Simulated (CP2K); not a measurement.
# Inner-shell spectrum of 1,1-difluoroethane, part 2 of 2

Aim: the absorption lines of gas-phase 1,1-difluoroethane (C K and F K edges), atom by atom, and how they depend on functional, basis and the core-level correction.

CP2K 2026.2; core excitations of 1,1-difluoroethane by linear-response TDDFT with core-valence separation.

So far. Step 2 (Geometry): The optimisation converged. Bond lengths (Å): C1–C2 1.506, C2–F3 1.393, C2–F4 1.392, C–H 1.097 to 1.101. Step 4 (GW2X correction, C K edge): Against PBEh(45%) in aug-cc-pVDZ, the leading lines move by +6.68 eV (C1, to 291.51) and +7.02 eV (C2, to 294.40).

## Step 5: F K edge, PBEh(45%), aug-cc-pVDZ

Level of this step: core excitations by linear-response TDDFT with core-valence separation, all-electron GAPW, PBEh(45%) (CP2K).

One atom of each bonding pattern is excited: F3 (bonded to C), counted 2 times.

Input file run.inp:

```
&GLOBAL
  PROJECT mol
  RUN_TYPE ENERGY
  PRINT_LEVEL LOW
  PREFERRED_DIAG_LIBRARY SCALAPACK
&END GLOBAL
&FORCE_EVAL
  &DFT
    BASIS_SET_FILE_NAME EMSL_BASIS_SETS
    POTENTIAL_FILE_NAME POTENTIAL
    AUTO_BASIS RI_XAS MEDIUM
    CHARGE 0
    &MGRID
      CUTOFF 300
      REL_CUTOFF 50
      NGRIDS 5
    &END MGRID
    &QS
      METHOD GAPW
    &END QS
    &POISSON
      PERIODIC NONE
      PSOLVER WAVELET
    &END POISSON
    &SCF
      SCF_GUESS RESTART
      EPS_SCF 1.0E-07
      MAX_SCF 60
    &END SCF
    &XC
      &XC_FUNCTIONAL
        &HYB_GGA_XC_PBEH
          _BETA 0.45
        &END HYB_GGA_XC_PBEH
      &END XC_FUNCTIONAL
      &HF
        FRACTION 0.45
        &MEMORY
          MAX_MEMORY 3600
        &END MEMORY
      &END HF
    &END XC
    &XAS_TDP
      &DONOR_STATES
        DEFINE_EXCITED BY_INDEX
        ATOM_LIST 3
        STATE_TYPES 1s
        N_SEARCH 4
        LOCALIZE
      &END DONOR_STATES
      TAMM_DANCOFF T
      N_EXCITED 30
      GRID F 150 200
      &KERNEL
        RI_REGION 3
        &XC_FUNCTIONAL
          &HYB_GGA_XC_PBEH
            _BETA 0.45
          &END HYB_GGA_XC_PBEH
        &END XC_FUNCTIONAL
        &EXACT_EXCHANGE
          FRACTION 0.45
        &END EXACT_EXCHANGE
      &END KERNEL
    &END XAS_TDP
    &LOCALIZE
    &END LOCALIZE
  &END DFT
  &SUBSYS
    &CELL
      ABC 11 11 11
      PERIODIC NONE
    &END CELL
    &TOPOLOGY
      &CENTER_COORDINATES
      &END CENTER_COORDINATES
    &END TOPOLOGY
    &COORD
      C    -0.780352   -0.149924    0.010069
      C     0.699244    0.121590    0.072784
      F     1.406454   -0.799413   -0.697102
      F     0.978063    1.377300   -0.458523
      H    -1.122563   -0.097204   -1.030790
      H    -0.998165   -1.145664    0.415194
      H    -1.315825    0.601114    0.604268
      H     1.133144    0.092200    1.084099
    &END COORD
    &KIND C
      BASIS_SET aug-cc-pVDZ
      POTENTIAL ALL
    &END KIND
    &KIND F
      BASIS_SET aug-cc-pVDZ
      POTENTIAL ALL
    &END KIND
    &KIND H
      BASIS_SET aug-cc-pVDZ
      POTENTIAL ALL
    &END KIND
  &END SUBSYS
&END FORCE_EVAL
```

Launch:

```sh
OMP_NUM_THREADS=2 cp2k.psmp -i run.inp -o run.out
```

Numbers of over 12 decimals in the logs are rounded to 6 here.

Output:

```text
 [... SCF ...]
 Total energy:                                              -278.074320
 [...]
  # Start of calculations for donor state of type 1s for atom   3 of kind F
    The following localized MO(s) have been associated with the donor state(s)
    based on the overlap with the components of a minimal STO basis:
                                             Spin   MO index     overlap(sum)
                                                1          2          0.99815
    The next best overlap for spin 1 is 0.00000 for MO with index    1
    Mulliken population analysis retricted to the associated MO(s) yields:
                                                  Spin  MO index     charge
                                                     1         2      0.998
    Calculations done:
    First singlet XAS excitation energy (eV):                683.484986
  !===========================================================================!
  !     End of TDDFPT driven X-rays absorption spectroscopy calculations      !
  !===========================================================================!
 ENERGY| Total FORCE_EVAL ( QS ) energy [hartree]           -278.074320
```

Run time: 8.8 s. Hardware: 2 threads of Arm Neoverse V2, shared host; peak memory 1.2 GiB; 15 s of CPU time.

128 basis functions. The leading line of an atom is its first one with 35 % of the strongest within 2.5 eV of its lowest line over the strength cut. The first lines with a strength over 0.0015, states within 0.01 eV together:

| atom | energy (eV) | states | strength, one atom |
| --- | --- | --- | --- |
| F3 (bonded to C), 2 alike | 683.49 | 1 | 0.0333 |
|  | 684.27 | 1 | 0.0033 |
|  | 685.17 | 1 | 0.0047 |
|  | 685.33 | 1 | 0.0035 |
|  | 685.83 | 1 | 0.0021 |
|  | 686.39 | 1 | 0.0018 |
|  | 686.50 | 1 | 0.0063 |

On this uncorrected scale the thresholds (GW2X ionisation energy less its shift, from the run below) lie at F3 685.9 eV; lines above them are discretised continuum.

Broadened with Gaussians of full width 0.5 eV, alike atoms added (oscillator strength per eV; rows of zeros left out):

```
E (eV)    sum
683.00  0.009
683.25  0.068
683.50  0.124
683.75  0.058
684.00  0.012
684.25  0.012
684.50  0.008
684.75  0.007
685.00  0.021
685.25  0.031
685.50  0.017
685.75  0.010
686.00  0.009
686.25  0.018
686.50  0.030
686.75  0.015
687.00  0.009
687.25  0.016
687.50  0.013
687.75  0.006
688.00  0.003
688.25  0.007
688.50  0.012
688.75  0.016
689.00  0.017
689.25  0.010
689.50  0.006
689.75  0.013
690.00  0.019
690.25  0.017
690.50  0.014
690.75  0.009
691.00  0.008
691.25  0.004
691.50  0.003
691.75  0.008
692.00  0.014
692.25  0.012
692.50  0.013
692.75  0.016
693.00  0.012
693.25  0.006
693.50  0.004
693.75  0.006
```

## Step 6: GW2X correction, F K edge

Changed: GW2X switched on. The orbitals of the earlier run with this functional and basis are copied in, so most of the SCF is skipped.

Edit run.inp of step 5 so:

```diff
@@ -64,2 +64,4 @@
       &END KERNEL
+      &GW2X
+      &END GW2X
     &END XAS_TDP
```

Output:

```text
 [... SCF ...]
 Total energy:                                              -278.074320
 [...]
  # Start of calculations for donor state of type 1s for atom   3 of kind F
    The following localized MO(s) have been associated with the donor state(s)
    based on the overlap with the components of a minimal STO basis:
                                             Spin   MO index     overlap(sum)
                                                1          2          0.99815
[...]
4                        0.000024
      Final GW2X shift for this donor MO (eV):   6.394828
    Calculations done:
    First singlet XAS excitation energy (eV):                689.879814
    Ionization potentials for XPS (GW2X):                    692.335959
  !===========================================================================!
  !     End of TDDFPT driven X-rays absorption spectroscopy calculations      !
  !===========================================================================!
 ENERGY| Total FORCE_EVAL ( QS ) energy [hartree]           -276.969235
```

Elapsed: 9.5 s, on 2 threads; peak memory 1.2 GiB.

The closing ENERGY line (-276.969 Ha) differs from the SCF total energy (-278.074 Ha); it is printed after the GW2X step and isn't used here.

Against PBEh(45%) in aug-cc-pVDZ, the leading line moves by +6.39 eV, to 689.88 eV.

```
atom  GW2X shift (eV)  core ionisation energy (eV)  leading line (eV)  term value (eV)
  F3             6.39                       692.34             689.88             2.46
```

## Step 7: Another functional, C K edge

Changed: functional from PBEh(45%) to PBE.

Input file run.inp:

```
&GLOBAL
  PROJECT mol
  RUN_TYPE ENERGY
  PRINT_LEVEL LOW
  PREFERRED_DIAG_LIBRARY SCALAPACK
&END GLOBAL
&FORCE_EVAL
  &DFT
    BASIS_SET_FILE_NAME EMSL_BASIS_SETS
    POTENTIAL_FILE_NAME POTENTIAL
    AUTO_BASIS RI_XAS MEDIUM
    CHARGE 0
    &MGRID
      CUTOFF 300
      REL_CUTOFF 50
      NGRIDS 5
    &END MGRID
    &QS
      METHOD GAPW
    &END QS
    &POISSON
      PERIODIC NONE
      PSOLVER WAVELET
    &END POISSON
    &SCF
      SCF_GUESS ATOMIC
      EPS_SCF 1.0E-07
      MAX_SCF 60
    &END SCF
    &XC
      &XC_FUNCTIONAL
        &PBE
        &END PBE
      &END XC_FUNCTIONAL
    &END XC
    &XAS_TDP
      &DONOR_STATES
        DEFINE_EXCITED BY_INDEX
        ATOM_LIST 1 2
        STATE_TYPES 1s 1s
        N_SEARCH 4
        LOCALIZE
      &END DONOR_STATES
      TAMM_DANCOFF T
      N_EXCITED 30
      GRID C 150 200
      &KERNEL
        RI_REGION 3
        &XC_FUNCTIONAL
          &PBE
          &END PBE
        &END XC_FUNCTIONAL
      &END KERNEL
    &END XAS_TDP
    &LOCALIZE
    &END LOCALIZE
  &END DFT
  &SUBSYS
    &CELL
      ABC 11 11 11
      PERIODIC NONE
    &END CELL
    &TOPOLOGY
      &CENTER_COORDINATES
      &END CENTER_COORDINATES
    &END TOPOLOGY
    &COORD
      C    -0.780352   -0.149924    0.010069
      C     0.699244    0.121590    0.072784
      F     1.406454   -0.799413   -0.697102
      F     0.978063    1.377300   -0.458523
      H    -1.122563   -0.097204   -1.030790
      H    -0.998165   -1.145664    0.415194
      H    -1.315825    0.601114    0.604268
      H     1.133144    0.092200    1.084099
    &END COORD
    &KIND C
      BASIS_SET aug-cc-pVDZ
      POTENTIAL ALL
    &END KIND
    &KIND F
      BASIS_SET aug-cc-pVDZ
      POTENTIAL ALL
    &END KIND
    &KIND H
      BASIS_SET aug-cc-pVDZ
      POTENTIAL ALL
    &END KIND
  &END SUBSYS
&END FORCE_EVAL
```

Output:

```text
 [... SCF ...]
 Total energy:                                              -278.050065
 [...]
  # Start of calculations for donor state of type 1s for atom   1 of kind C
    The following localized MO(s) have been associated with the donor state(s)
    based on the overlap with the components of a minimal STO basis:
                                             Spin   MO index     overlap(sum)
                                                1          4          0.98836
[...]
Mulliken population analysis retricted to the associated MO(s) yields:
                                                  Spin  MO index     charge
                                                     1         3      0.990
    Calculations done:
    First singlet XAS excitation energy (eV):                273.165089
  !===========================================================================!
  !     End of TDDFPT driven X-rays absorption spectroscopy calculations      !
  !===========================================================================!
 ENERGY| Total FORCE_EVAL ( QS ) energy [hartree]           -278.050065
```

The job ended after 19 s (2 threads; peak memory 0.85 GiB; 33 s of CPU time).

For C1 and C2 the rule picks another line of the list in the two runs, so no shift is given.

## Step 8: Another functional, F K edge

Changed: functional from PBEh(45%) to BHandHLYP.

Edit run.inp of step 5 so:

```diff
@@ -25,3 +25,3 @@
     &SCF
-      SCF_GUESS RESTART
+      SCF_GUESS ATOMIC
       EPS_SCF 1.0E-07
@@ -31,8 +31,7 @@
       &XC_FUNCTIONAL
-        &HYB_GGA_XC_PBEH
-          _BETA 0.45
-        &END HYB_GGA_XC_PBEH
+        &HYB_GGA_XC_BHANDHLYP
+        &END HYB_GGA_XC_BHANDHLYP
       &END XC_FUNCTIONAL
       &HF
-        FRACTION 0.45
+        FRACTION 0.5
         &MEMORY
@@ -56,8 +55,7 @@
         &XC_FUNCTIONAL
-          &HYB_GGA_XC_PBEH
-            _BETA 0.45
-          &END HYB_GGA_XC_PBEH
+          &HYB_GGA_XC_BHANDHLYP
+          &END HYB_GGA_XC_BHANDHLYP
         &END XC_FUNCTIONAL
         &EXACT_EXCHANGE
-          FRACTION 0.45
+          FRACTION 0.5
         &END EXACT_EXCHANGE
```

Output:

```text
 [... SCF ...]
 Total energy:                                              -278.220023
 [...]
  # Start of calculations for donor state of type 1s for atom   3 of kind F
    The following localized MO(s) have been associated with the donor state(s)
    based on the overlap with the components of a minimal STO basis:
                                             Spin   MO index     overlap(sum)
                                                1          2          0.99818
    The next best overlap for spin 1 is 0.00000 for MO with index    1
    Mulliken population analysis retricted to the associated MO(s) yields:
                                                  Spin  MO index     charge
                                                     1         2      0.999
    Calculations done:
    First singlet XAS excitation energy (eV):                686.448017
  !===========================================================================!
  !     End of TDDFPT driven X-rays absorption spectroscopy calculations      !
  !===========================================================================!
 ENERGY| Total FORCE_EVAL ( QS ) energy [hartree]           -278.220023
```

It took 24 s on 2 threads; peak memory 1.2 GiB.

Against PBEh(45%) in aug-cc-pVDZ, the leading line moves by +2.96 eV, to 686.45 eV. The next line of F3 over the strength cut lies 0.91 eV higher, against 0.78.

## Step 9: Another basis, C K edge

Changed: basis from aug-cc-pVDZ to aug-pc-1.

Input file run.inp:

```
&GLOBAL
  PROJECT mol
  RUN_TYPE ENERGY
  PRINT_LEVEL LOW
  PREFERRED_DIAG_LIBRARY SCALAPACK
&END GLOBAL
&FORCE_EVAL
  &DFT
    BASIS_SET_FILE_NAME EMSL_BASIS_SETS
    POTENTIAL_FILE_NAME POTENTIAL
    AUTO_BASIS RI_XAS MEDIUM
    CHARGE 0
    &MGRID
      CUTOFF 300
      REL_CUTOFF 50
      NGRIDS 5
    &END MGRID
    &QS
      METHOD GAPW
    &END QS
    &POISSON
      PERIODIC NONE
      PSOLVER WAVELET
    &END POISSON
    &SCF
      SCF_GUESS ATOMIC
      EPS_SCF 1.0E-07
      MAX_SCF 60
    &END SCF
    &XC
      &XC_FUNCTIONAL
        &HYB_GGA_XC_PBEH
          _BETA 0.45
        &END HYB_GGA_XC_PBEH
      &END XC_FUNCTIONAL
      &HF
        FRACTION 0.45
        &MEMORY
          MAX_MEMORY 3600
        &END MEMORY
      &END HF
    &END XC
    &XAS_TDP
      &DONOR_STATES
        DEFINE_EXCITED BY_INDEX
        ATOM_LIST 1 2
        STATE_TYPES 1s 1s
        N_SEARCH 4
        LOCALIZE
      &END DONOR_STATES
      TAMM_DANCOFF T
      N_EXCITED 30
      GRID C 150 200
      &KERNEL
        RI_REGION 3
        &XC_FUNCTIONAL
          &HYB_GGA_XC_PBEH
            _BETA 0.45
          &END HYB_GGA_XC_PBEH
        &END XC_FUNCTIONAL
        &EXACT_EXCHANGE
          FRACTION 0.45
        &END EXACT_EXCHANGE
      &END KERNEL
    &END XAS_TDP
    &LOCALIZE
    &END LOCALIZE
  &END DFT
  &SUBSYS
    &CELL
      ABC 11 11 11
      PERIODIC NONE
    &END CELL
    &TOPOLOGY
      &CENTER_COORDINATES
      &END CENTER_COORDINATES
    &END TOPOLOGY
    &COORD
      C    -0.780352   -0.149924    0.010069
      C     0.699244    0.121590    0.072784
      F     1.406454   -0.799413   -0.697102
      F     0.978063    1.377300   -0.458523
      H    -1.122563   -0.097204   -1.030790
      H    -0.998165   -1.145664    0.415194
      H    -1.315825    0.601114    0.604268
      H     1.133144    0.092200    1.084099
    &END COORD
    &KIND C
      BASIS_SET aug-pc-1
      POTENTIAL ALL
    &END KIND
    &KIND F
      BASIS_SET aug-pc-1
      POTENTIAL ALL
    &END KIND
    &KIND H
      BASIS_SET aug-pc-1
      POTENTIAL ALL
    &END KIND
  &END SUBSYS
&END FORCE_EVAL
```

Output:

```text
 [... SCF ...]
 Total energy:                                              -277.993131
 [...]
  # Start of calculations for donor state of type 1s for atom   1 of kind C
    The following localized MO(s) have been associated with the donor state(s)
    based on the overlap with the components of a minimal STO basis:
                                             Spin   MO index     overlap(sum)
                                                1          4          0.99563
[...]
Mulliken population analysis retricted to the associated MO(s) yields:
                                                  Spin  MO index     charge
                                                     1         3      0.997
    Calculations done:
    First singlet XAS excitation energy (eV):                287.131533
  !===========================================================================!
  !     End of TDDFPT driven X-rays absorption spectroscopy calculations      !
  !===========================================================================!
 ENERGY| Total FORCE_EVAL ( QS ) energy [hartree]           -277.993131
```

Wall time 28 s (2 threads); peak memory 1.2 GiB.

Against PBEh(45%) in aug-cc-pVDZ, the leading lines move by -0.29 eV (C1, to 284.54) and -0.25 eV (C2, to 287.13).

```
                       atom  energy (eV)  states  strength, one atom
   C1 (bonded to C and 3 H)       283.78       1              0.0082
                                  284.54       1              0.0166
                                  284.56       1              0.0256
                                  285.10       1              0.0076
C2 (bonded to C, 2 F and H)       287.13       1              0.0795
                                  287.62       1              0.0517
                                  288.57       1              0.0245
                                  290.29       1              0.0145
```

## Step 10: Another basis, F K edge

Changed: basis from aug-cc-pVDZ to 6-31G*.

Edit run.inp of step 5 so:

```diff
@@ -25,3 +25,3 @@
     &SCF
-      SCF_GUESS RESTART
+      SCF_GUESS ATOMIC
       EPS_SCF 1.0E-07
@@ -88,3 +88,3 @@
     &KIND C
-      BASIS_SET aug-cc-pVDZ
+      BASIS_SET 6-31G*
       POTENTIAL ALL
@@ -92,3 +92,3 @@
     &KIND F
-      BASIS_SET aug-cc-pVDZ
+      BASIS_SET 6-31G*
       POTENTIAL ALL
@@ -96,3 +96,3 @@
     &KIND H
-      BASIS_SET aug-cc-pVDZ
+      BASIS_SET 6-31G*
       POTENTIAL ALL
```

Output:

```text
 [... SCF ...]
 Total energy:                                              -278.027612
 [...]
  # Start of calculations for donor state of type 1s for atom   3 of kind F
    The following localized MO(s) have been associated with the donor state(s)
    based on the overlap with the components of a minimal STO basis:
                                             Spin   MO index     overlap(sum)
                                                1          2          0.99903
    The next best overlap for spin 1 is 0.00000 for MO with index    1
    Mulliken population analysis retricted to the associated MO(s) yields:
                                                  Spin  MO index     charge
                                                     1         2      0.999
    Calculations done:
    First singlet XAS excitation energy (eV):                683.325937
  !===========================================================================!
  !     End of TDDFPT driven X-rays absorption spectroscopy calculations      !
  !===========================================================================!
 ENERGY| Total FORCE_EVAL ( QS ) energy [hartree]           -278.027612
```

Run time: 13 s. Hardware: 2 threads; peak memory 0.95 GiB; 21 s of CPU time.

Against PBEh(45%) in aug-cc-pVDZ, the leading line moves by -0.16 eV, to 683.33 eV; the strength of F3's goes from 0.0333 to 0.0396. The next line of F3 over the strength cut lies 2.70 eV higher, against 0.78.

```
                     atom  energy (eV)  states  strength, one atom
F3 (bonded to C), 2 alike       683.33       1              0.0396
                                686.03       1              0.0058
                                686.67       1              0.0038
                                688.47       1              0.0023
```

## Step 11: The C K edge level by level

```
           level  exact exchange (%)  C1 (eV)  C2 (eV)
             PBE                   0   269.37  274.66*
       PBEh(45%)                  45  284.83*   287.38
PBEh(45%) + GW2X                  45  291.51*   294.40
```

Leading lines; a star marks one with a weaker line over the strength cut below it.

## Step 12: The F K edge level by level

| level | exact exchange (%) | F3 (eV) |
| --- | --- | --- |
| PBEh(45%) | 45 | 683.49 |
| BHandHLYP | 50 | 686.45 |
| PBEh(45%) + GW2X | 45 | 689.88 |

Leading lines.

## Step 13: Summary of results

```yaml
c_1s_ionisation_energy_pbeh_45_gw2x: C1 293.03 and C2 297.60 eV
f_1s_ionisation_energy_pbeh_45_gw2x: F3 692.34 eV
c_k_edge_leading_lines_pbeh_45_gw2x: C1 291.51 eV and C2 294.40 eV
f_k_edge_leading_lines_pbeh_45_gw2x: F3 689.88 eV
```

What this shows: At PBEh(45%) + GW2X the leading lines run from C1 (bonded to C and 3 H) to C2 (bonded to C, 2 F and H) over 2.89 eV. At the F K edge the leading line of F3 moves from 683.5 eV (PBEh(45%)) to 686.5 eV (BHandHLYP); with GW2X it lies at 689.9 eV (PBEh(45%)). Lines are vertical, at one geometry, with no vibrational structure. GW2X ionisation energies and lines can be off by 1 to 2 eV either way, and a good line position may hide errors that cancel. These values hold no scalar relativity, about 0.1 eV for C 1s. Rydberg lines, and the discretised continuum above threshold, depend on the basis and the box.

[Banner, clock and machine lines of the logs are left out without a mark of their own.]

[Logs are printed without paths, hosts, clocks, repeated set-up lines and the standing remarks that a program may print on its own settings, such as how far it seeks lower states.]

[Hosts, paths, dates, database ids (printed as entryN), source tags and the programs' standing remarks are cut or masked in the printed files.]
